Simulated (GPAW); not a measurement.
## tetragonal PbO monolayer: dipole along the normal against field, fitted and tested on a withheld row

System: tetragonal PbO monolayer, 2 Pb and 2 O in the cell. Cell as run: a = 3.952, b = 3.952, c = 16.454 Å, angles 90.0, 90.0, 90.0°, 4 atoms. From the study “Screening of a field by tetragonal PbO monolayer”.

Method: GPAW, PAW setups; layer in a repeated cell with vacuum, relaxation of atoms and in-plane cell; induced dipole against applied field (GPAW 26.7.0). Settings shared by all rows: cutoff 500 eV. The levels nearest the Fermi level on the mesh lie 2.74 eV apart, so the slab is gapped there: the smearing puts the Fermi level inside the gap, and from either face the ionisation energy is the work function plus 1.2 eV. Both are Kohn-Sham levels on the mesh, and semilocal gaps are too small, so the affinity tends to come out too large and the ionisation energy too small. The layer's cell and atoms come from the relaxation; spin-orbit coupling and temperature are left out.

Computed values, one withheld:

| field (V/Å) | dipole along the normal (e·Å) |
| --- | --- |
| -0.2 | -0.0855 |
| -0.1 | -0.0427 |
| -0.05 | -0.0214 |
| 0 | 0.0005 |
| 0.05 | 0.0214 |
| 0.1 | 0.0427 |
| 0.2 | ? |
| 0.3 | 0.1284 |

Fit the rows given and predict the dipole along the normal at field = 0.2 V/Å.

**Law.** In a weak field the induced dipole is proportional to the field, so the points should lie on a straight line whose intercept is the permanent dipole. In symbols, p = c0 + c1 F, with dipole along the normal in e·Å.

**Fit.** Least squares on 7 rows: the means are 0.0142857 for F and 0.0062 for the value; the sums about the means are Sxx = 0.153571 and Sxy = 0.06568. So c1 = Sxy/Sxx = 0.427684 and c0 = 0.0062 − c1 × 0.0142857 = 9.0233e-5.

| field (V/Å) | computed | fit | computed − fit |
| --- | --- | --- | --- |
| -0.2 | -0.0855 | -0.08545 | -0.00005 |
| -0.1 | -0.0427 | -0.04268 | -0.00002 |
| -0.05 | -0.0214 | -0.02129 | -0.00011 |
| 0 | 0.0005 | 0.00009 | 0.00041 |
| 0.05 | 0.0214 | 0.02147 | -0.00007 |
| 0.1 | 0.0427 | 0.04286 | -0.00016 |
| 0.3 | 0.1284 | 0.12840 | 0.00000 |

The slope, 0.428 e Å²/V, is the response of the cell; times 14.40 eV Å it is a polarisability volume α of 6.16 Å³. Over the cell's area of 15.62 Å², 4πα/A = 4.95 Å, which in a slab model is d (1 − 1/ε).

**Prediction.** At field = 0.2 V/Å the law predicts 0.08563 e·Å. The computed value is 0.0855 e·Å, 0.00013 below the prediction (0.1 % of it). The row lies between fitted rows, so this is an interpolation. The miss is smaller than the rms residual of the fit, 0.00017.

Wall times in the study that this comes from, which may hold more runs than are used here (GPAW, whole script, PBE, PbO, 4 atoms, k-mesh 7×7, cutoff 500 eV): 8 runs, 40 to 89 s each, on 1 thread of Intel Xeon Platinum 8375C at 2.90GHz (Ice Lake), shared host.

[Hosts, paths, dates, database ids (printed as entryN), source tags and the programs' standing remarks are cut or masked in the printed files.]
